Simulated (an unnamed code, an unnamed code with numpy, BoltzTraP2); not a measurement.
**Mg2TeS (invented, CuAu-ordered zincblende type): deformation potentials from strained cells**

Aim: how do the band edges of Mg2TeS (invented, CuAu-ordered zincblende type) move and split under small strains? The cell was relaxed beforehand at this level; its volume lies 3.3 % under that of the starting entry.

Calculated with the unnamed code; DFT LDA, scalar-relativistic, plane waves, PAW.

This is a report of a sequence of runs, with most program output left out.

## (1) The structure

It takes space group P-4m2 (No. 115, tetragonal). Conventional cell: a = 4.245 Å, b = 4.245 Å, c = 5.908 Å, α = 90.00°, β = 90.00°, γ = 90.00°. Nearest to S lie 4 Mg at 2.47 Å. Te has 4 Mg at 2.71 Å nearest. Mg has 2 S at 2.47 Å and 2 Te at 2.71 Å nearest. Farther neighbours and most contacts between anions are not listed.

Coordinates:

```cif
data_structure
_symmetry_space_group_name_H-M 'P-4m2'
_symmetry_Int_Tables_number 115
_cell_length_a 4.2450
_cell_length_b 4.2450
_cell_length_c 5.9085
_cell_angle_alpha 90.000
_cell_angle_beta 90.000
_cell_angle_gamma 90.000
_cell_volume 106.47
loop_
_atom_site_label
_atom_site_type_symbol
_atom_site_symmetry_multiplicity
_atom_site_Wyckoff_symbol
_atom_site_fract_x
_atom_site_fract_y
_atom_site_fract_z
_atom_site_occupancy
S1 S 1 a 0.00000 0.00000 0.00000 1
Te1 Te 1 c 0.50000 0.50000 0.50000 1
Mg1 Mg 2 g 0.00000 0.50000 0.21374 1
```

## (2) Tight relaxation

The runs that follow take small differences, which need a base closer to rest than an ordinary relaxation gives.

Input file input.yaml:

```yaml
crystal:
  lattice:
    - [4.2449765062, 0.0, 0.0]
    - [0.0, 4.2449765062, 0.0]
    - [0.0, 0.0, 5.9084886323]
  atoms:
    - { symbol: S, position: [0.0, 0.0, 0.0] }
    - { symbol: Te, position: [0.5, 0.5, 0.5] }
    - { symbol: Mg, position: [0.0, 0.5, 0.213740552] }
    - { symbol: Mg, position: [0.5, 0.0, 0.786259448] }
kpoints:
  mp_grid: { grid: [6, 6, 6] }
hamiltonian:
  xc: lda
scf:
  occupations: { method: fixed }
output:
  forces: true
  stress: true
  eigenvalues: true
  write_density: true
  write_potential: true
  elf: true
  volumetric_format: npy
relax:
  adjacent_minimum: "off"
  f_tol: 0.001
  max_steps: 60
  cell: { stress_tol: 0.01 }
```

On the command line:

```console
$ dft run input.yaml --threads 2 --pin off --max-ram 5120MiB --backend cpu --events-out ev --progress --plain --runs-dir out
```

Run time: 32 s. Hardware: 2 threads of AMD EPYC 7R13 (Zen 3), shared host; peak memory 0.43 GiB.

Step by step:

```
step  energy less that of the first step (eV)  largest force component (eV/Å)  pressure (GPa)  volume (Å³)
   1                                   0.0000                          0.0044            0.01       106.47
   2                                   0.0000                          0.0024            0.01       106.47
   3                                   0.0000                          0.0011           -0.01       106.50
   4                                   0.0000                          0.0003            0.00       106.49
  5*                                   0.0000                          0.0003            0.00       106.49
```

Relaxation steps marked * repeat the geometry before them on a plane-wave basis chosen anew for their cell, so energy and pressure can jump there.

The run keeps the 8 symmetry operations that it works with, so distortions that break them were not tested.

```
conventional cell, symmetrised  before  after  change
                         a (Å)   4.245  4.249  +0.1 %
                         b (Å)   4.245  4.249  +0.1 %
                         c (Å)   5.908  5.897  -0.2 %
              volume (Å³/atom)   26.62  26.62  +0.0 %
```

Final coordinates:

```cif
data_structure
_symmetry_space_group_name_H-M 'P 1'
_symmetry_Int_Tables_number 1
_cell_length_a 4.2494
_cell_length_b 4.2494
_cell_length_c 5.8973
_cell_angle_alpha 90.000
_cell_angle_beta 90.000
_cell_angle_gamma 90.000
_cell_volume 106.49
loop_
_atom_site_label
_atom_site_type_symbol
_atom_site_fract_x
_atom_site_fract_y
_atom_site_fract_z
_atom_site_occupancy
S1 S 0.00000 0.00000 0.00000 1
Te2 Te 0.50000 0.50000 0.50000 1
Mg3 Mg 0.00000 0.50000 0.21370 1
Mg4 Mg 0.50000 0.00000 0.78630 1
```

This step gave:

| Property | Result |
| --- | --- |
| free energy | -11504.3081 eV |
| pressure | -0.001898 GPa |
| energy per atom | -2876.0770 eV |
| volume per atom | 26.62 Å³ |
| VBM k | 0, -0.5, -0.5 |
| CBM k | 0, 0, 0 |
| gap on the ground-state mesh | 1.598 eV |
| direct gap on the ground-state mesh | 1.672 eV |

The cell grew by 0.0 % in volume.

## (3) Effective masses

Central differences along 13 directions give the curvature at each extremum. Two step lengths are used, which the caption names.

Input file input.yaml:

```yaml
crystal:
  lattice:
    - [4.2493709226, 0.0, 0.0]
    - [0.0, 4.2493709226, 0.0]
    - [0.0, 0.0, 5.8973365061]
  atoms:
    - { symbol: S, position: [0.0, 0.0, 0.0] }
    - { symbol: Te, position: [0.5, 0.5, 0.5] }
    - { symbol: Mg, position: [0.0, 0.5, 0.213701923] }
    - { symbol: Mg, position: [0.5, 0.0, 0.786298077] }
kpoints:
  mp_grid: { grid: [6, 6, 6] }
hamiltonian:
  xc: lda
scf:
  occupations: { method: gaussian, width: 0.01 }
  n_extra_bands: 10
output:
  eigenvalues: true
  eigenstates:
    kpoints:
      - [0.0, 0.0, 0.0]
      - [0.005410467, 0.0, 0.0]
      - [0.0, 0.005410467, 0.0]
      - [0.0, 0.0, 0.007508722]
      - [0.003825778, 0.003825778, 0.0]
      - [0.003825778, -0.003825778, 0.0]
      - [0.003825778, 0.0, 0.005309468]
      - [0.003825778, 0.0, -0.005309468]
      [... 204 more points cut here ...]
checkpoint:
  read: start.run
  write: ck
  compress: false
  write_wavefunctions: false
  write_every: 100000
```

Wall time 42 s (2 threads); peak memory 0.61 GiB; 83 s of CPU time.

Numbers from this step:

```yaml
gap: 1.598 eV
least_direct_gap_at_the_extrema: 1.672 eV
```

Principal masses from central differences at 0.008 and 0.03 1/Å; none where several bands meet, where no mass tensor could be fitted or where the gap at the point is too small for a parabola. Band extrema:

```csv
band,point,k1,k2,k3,valleys in the zone,degeneracy,E - E_VBM (eV),direct gap there (eV),m1 (m_e),m2 (m_e),m3 (m_e),DOS mass of one valley (m_e),conductivity mass (m_e),non-parabolicity (1/eV)
conduction,Γ,0,0,0,1,1,1.598,1.672,0.198,0.279,0.279,0.249,0.245,-
conduction,M,-0.5,-0.5,0,1,1,2.152,3.497,0.248,0.476,0.476,0.383,0.365,-
valence,R,0,-0.5,-0.5,2,1,0,2.882,0.211,2.03,6.86,1.43,0.558,-
valence,"(0,0.3,0)",0,0.3006,0,4,1,-0.0545,3.062,0.264,5.6,16.8,2.92,0.746,-
```

The refined gap is 1.598 eV, within a few meV of the value on the ground-state mesh. Spin–orbit coupling is left out, and with these heavy atoms it can move the edges and change the masses.

## (4) Strained cell: uniform, +0.5 %

Uniform scaling of the cell gives the volume potentials and the stiffness against it.

The cell differs from the one that the last finished run ended in (a 4.249 → 4.271 Å, b 4.249 → 4.271 Å, c 5.897 → 5.927 Å).

Input file input.yaml:

```yaml
crystal:
  lattice:
    - [4.2706177772, 0.0, 0.0]
    - [0.0, 4.2706177772, 0.0]
    - [0.0, 0.0, 5.9268231886]
  atoms:
    - { symbol: S, position: [0.0, 0.0, 0.0] }
    - { symbol: Te, position: [0.5, 0.5, 0.5] }
    - { symbol: Mg, position: [0.0, 0.5, 0.213701923] }
    - { symbol: Mg, position: [0.5, 0.0, 0.786298077] }
kpoints:
  mp_grid: { grid: [6, 6, 4] }
hamiltonian:
  xc: lda
scf:
  occupations: { method: gaussian, width: 0.01 }
  n_extra_bands: 7
output:
  forces: true
  stress: true
  eigenvalues: true
  eigenstates:
    kpoints: [[0.0, 0.0, 0.0], [0.5, 0.5, 0.0], [0.0, 0.5, 0.5], [0.5, 0.0, 0.5]]
  write_potential: true
  volumetric_format: npy
relax:
  adjacent_minimum: "off"
  f_tol: 0.002
  max_steps: 30
```

Wall time 19 s (2 threads); peak memory 0.42 GiB.

No atom moved by 0.005 Å in the relaxation.

From the run's Fermi level; bands 1 to 21 are filled. Levels at the listed points:

```csv
k1,k2,k3,band 19 (eV),band 20 (eV),band 21 (eV),band 22 (eV),band 23 (eV),band 24 (eV)
0,0,0,-1.303,-0.8653,-0.8653,0.7944,2.461,2.949
0.5,0.5,0,-2.357,-2.357,-2.113,1.392,2.187,3.093
0,0.5,0.5,-1.713,-1.608,-0.7944,2.064,3.232,4.669
0.5,0,0.5,-1.713,-1.608,-0.7944,2.064,3.232,4.669
```

The pressure is -0.70 GPa.

## (5) Strained cell: uniform, -0.5 %

The same strain reversed: the difference of the two runs gives the linear term.

The cell differs from the one that the last finished run ended in (a 4.271 → 4.228 Å, b 4.271 → 4.228 Å, c 5.927 → 5.868 Å).

Edit input.yaml of step 4 so:

```diff
@@ -2,5 +2,5 @@
   lattice:
-    - [4.2706177772, 0.0, 0.0]
-    - [0.0, 4.2706177772, 0.0]
-    - [0.0, 0.0, 5.9268231886]
+    - [4.2281240679, 0.0, 0.0]
+    - [0.0, 4.2281240679, 0.0]
+    - [0.0, 0.0, 5.8678498235]
   atoms:
```

The job ended after 16 s (2 threads; peak memory 0.41 GiB; 31 s of CPU time).

No atom moved by 0.005 Å in the relaxation.

From the run's Fermi level; bands 1 to 21 are filled. Levels at the listed points:

| k1 | k2 | k3 | band 19 (eV) | band 20 (eV) | band 21 (eV) | band 22 (eV) | band 23 (eV) | band 24 (eV) |
| --- | --- | --- | --- | --- | --- | --- | --- | --- |
| 0 | 0 | 0 | -1.337 | -0.8795 | -0.8795 | 0.8018 | 2.495 | 2.94 |
| 0.5 | 0.5 | 0 | -2.429 | -2.429 | -2.172 | 1.315 | 2.128 | 3.084 |
| 0 | 0.5 | 0.5 | -1.764 | -1.649 | -0.8019 | 2.103 | 3.306 | 4.65 |
| 0.5 | 0 | 0.5 | -1.764 | -1.649 | -0.8019 | 2.103 | 3.306 | 4.65 |

The pressure is 0.75 GPa.

## (6) Strained cell: along x, +0.5 %

A stretch along x gives the potentials and stresses for that axis.

The cell differs from the one that the last finished run ended in (a 4.228 → 4.271 Å, b 4.228 → 4.249 Å, c 5.868 → 5.897 Å).

Edit input.yaml of step 5 so:

```diff
@@ -2,5 +2,5 @@
   lattice:
-    - [4.2281240679, 0.0, 0.0]
-    - [0.0, 4.2281240679, 0.0]
-    - [0.0, 0.0, 5.8678498235]
+    - [4.2706177772, 0.0, 0.0]
+    - [0.0, 4.2493709226, 0.0]
+    - [0.0, 0.0, 5.8973365061]
   atoms:
```

It took 37 s on 2 threads; peak memory 0.46 GiB; 72 s of CPU time.

No atom moved by 0.005 Å in the relaxation.

From the run's Fermi level; bands 1 to 21 are filled. Levels at the listed points:

```
 k1   k2   k3  band 19 (eV)  band 20 (eV)  band 21 (eV)  band 22 (eV)  band 23 (eV)  band 24 (eV)
  0    0    0        -1.314        -0.899       -0.8595        0.7921         2.462         2.931
0.5  0.5    0        -2.385        -2.377        -2.135         1.364         2.167         3.087
  0  0.5  0.5        -1.731        -1.623        -0.828         2.054          3.24         4.625
0.5    0  0.5        -1.723        -1.621       -0.7921         2.084         3.264         4.669
```

## (7) Strained cell: along x, -0.5 %

The opposite sign, so that central differences cancel the even orders.

The cell differs from the one that the last finished run ended in (a 4.271 → 4.228 Å).

Edit input.yaml of step 6 so:

```diff
@@ -2,3 +2,3 @@
   lattice:
-    - [4.2706177772, 0.0, 0.0]
+    - [4.2281240679, 0.0, 0.0]
     - [0.0, 4.2493709226, 0.0]
```

Wall time 40 s (2 threads); peak memory 0.45 GiB; 76 s of CPU time.

No atom moved by 0.005 Å in the relaxation.

From the run's Fermi level; bands 1 to 21 are filled. Levels at the listed points:

```
 k1   k2   k3  band 19 (eV)  band 20 (eV)  band 21 (eV)  band 22 (eV)  band 23 (eV)  band 24 (eV)
  0    0    0        -1.345       -0.9047       -0.8639        0.7865          2.47         2.942
0.5  0.5    0        -2.428         -2.42        -2.169         1.325          2.13         3.062
  0  0.5  0.5        -1.765        -1.653       -0.7865         2.093         3.278         4.677
0.5    0  0.5        -1.773        -1.655       -0.8234         2.063         3.255         4.631
```

## (8) Strained cell: along z, +0.5 %

A stretch along z gives the potentials and stresses for that axis.

The cell differs from the one that the last finished run ended in (a 4.228 → 4.249 Å, c 5.897 → 5.927 Å).

Edit input.yaml of step 7 so:

```diff
@@ -2,5 +2,5 @@
   lattice:
-    - [4.2281240679, 0.0, 0.0]
+    - [4.2493709226, 0.0, 0.0]
     - [0.0, 4.2493709226, 0.0]
-    - [0.0, 0.0, 5.8973365061]
+    - [0.0, 0.0, 5.9268231886]
   atoms:
```

The job ended after 19 s (2 threads; peak memory 0.42 GiB).

From the run's Fermi level; bands 1 to 21 are filled. Levels at the listed points:

```csv
k1,k2,k3,band 19 (eV),band 20 (eV),band 21 (eV),band 22 (eV),band 23 (eV),band 24 (eV)
0,0,0,-1.334,-0.8705,-0.8705,0.7896,2.467,2.96
0.5,0.5,0,-2.4,-2.4,-2.146,1.354,2.151,3.069
0,0.5,0.5,-1.755,-1.641,-0.7896,2.072,3.246,4.676
0.5,0,0.5,-1.755,-1.641,-0.7896,2.072,3.246,4.676
```

## (9) Strained cell: along z, -0.5 %

The cell differs from the one that the last finished run ended in (c 5.927 → 5.868 Å).

Edit input.yaml of step 8 so:

```diff
@@ -4,3 +4,3 @@
     - [0.0, 4.2493709226, 0.0]
-    - [0.0, 0.0, 5.9268231886]
+    - [0.0, 0.0, 5.8678498235]
   atoms:
```

Run time: 18 s. Hardware: 2 threads; peak memory 0.41 GiB.

From the run's Fermi level; bands 1 to 21 are filled. Levels at the listed points:

```
 k1   k2   k3  band 19 (eV)  band 20 (eV)  band 21 (eV)  band 22 (eV)  band 23 (eV)  band 24 (eV)
  0    0    0        -1.307       -0.8751       -0.8751        0.8076         2.485         2.928
0.5  0.5    0        -2.386        -2.386        -2.139         1.353         2.164         3.109
  0  0.5  0.5        -1.722        -1.617       -0.8077         2.093         3.291         4.642
0.5    0  0.5        -1.722        -1.617       -0.8077         2.093         3.291         4.642
```

## (10) Deformation potentials

Levels of different cells share no zero. Differences between bands need none; single edges are taken against the potential at the nuclei and a deep semicore band.

This step: DFT LDA, scalar-relativistic, plane waves, PAW (unnamed code with numpy post-processing).

Numbers from this step:

* modulus for uniform scaling (Voigt): 48.3 GPa
* conduction volume potential: 0.836 eV, from the deepest semicore band
* valence volume potential: 1.332 eV, from the deepest semicore band
* longitudinal constants: 75.6, 75.6, 53.5 GPa, along x, y and z of the run's Cartesian frame, ions relaxed
* effective acoustic potentials: 0.9, 4.18 eV, electrons and holes, as the scattering model takes them: the volume part, with a shear part where a uniaxial potential or b and d were obtained; below cubic symmetry the r.m.s. over the strain directions that were run, each counted once
* bulk modulus: 47.8 GPa
* volume deformation potential of the gap: -0.496 eV, dE_gap/dlnV
* pressure coefficient of the gap: 25.4 meV/GPa

Central differences at +-0.005; hydro per unit volume strain; mean over a degenerate set; potential at the nuclei: smooth potential under a Gaussian of 0.2 Å, mean over atoms; neither reference gives absolute potentials. Deformation, by row:

```csv
strain,band,point,kx (Å⁻¹),ky (Å⁻¹),kz (Å⁻¹),"dE/d(strain), from the electrostatic potential at the nuclei (eV)",the same from the deepest semicore band (eV),lowest branch less the mean (eV),highest branch less the mean (eV)
hydro,conduction,Γ,0,0,0,-0.511,0.836,-,-
hydro,conduction,M,-0.739,-0.739,0,2.288,3.634,-,-
hydro,valence,R,0,-0.739,-0.533,-0.015,1.332,-,-
xx,conduction,Γ,0,0,0,-0.665,0.738,-,-
xx,conduction,M,-0.739,-0.739,0,2.608,4.012,-,-
xx,valence,R,0,-0.739,-0.533,-5.375,-3.972,-,-
xx,valence,R,-0.739,0,-0.533,1.914,3.318,-,-
zz,conduction,Γ,0,0,0,-0.21,1.034,-,-
zz,conduction,M,-0.739,-0.739,0,1.642,2.885,-,-
zz,valence,R,0,-0.739,-0.533,3.403,4.646,-,-
```

One per cent more volume, by uniform scaling, moves the gap of 1.60 eV by -5 meV.

## (11) Outcome

| Property | Result |
| --- | --- |
| modulus for uniform scaling (Voigt) | 48.3 GPa |
| conduction volume potential | 0.836 eV, from the deepest semicore band |
| valence volume potential | 1.332 eV, from the deepest semicore band |
| longitudinal constants | 75.6, 75.6, 53.5 GPa, along x, y and z of the run's Cartesian frame, ions relaxed |
| effective acoustic potentials | 0.9, 4.18 eV, electrons and holes, as the scattering model takes them: the volume part, with a shear part where a uniaxial potential or b and d were obtained; below cubic symmetry the r.m.s. over the strain directions that were run, each counted once |
| bulk modulus | 47.8 GPa |
| volume deformation potential of the gap | -0.496 eV, dE_gap/dlnV |
| pressure coefficient of the gap | 25.4 meV/GPa |

The gap changes by -0.50 eV per unit of uniform volume strain, and by 25 meV per GPa of hydrostatic pressure. Uniform shrinking of the cell opens the gap. Pressure strains the axes unevenly, so the pressure coefficient follows from the strain along each axis and is not the volume potential over the bulk modulus. Differences between bands need no reference. Shifts of a single edge depend on the reference, and neither one used here is absolute. Spin–orbit coupling is left out, which can shift and split bands of the heavier elements. The structure was built on a prototype and is not known to exist; its stability against other structures was not tested. Below cubic symmetry pressure strains the axes unequally, so the pressure coefficient is built from the potentials along the axes and differs from −a/B.

[Launcher and loader lines and one remark on files are left out of these logs.]

[Logs are printed without paths, hosts, clocks, repeated set-up lines and the standing remarks that a program may print on its own settings, such as how far it seeks lower states.]

[Hosts, paths, dates, database ids (printed as entryN), source tags and the programs' standing remarks are cut or masked in the printed files.]
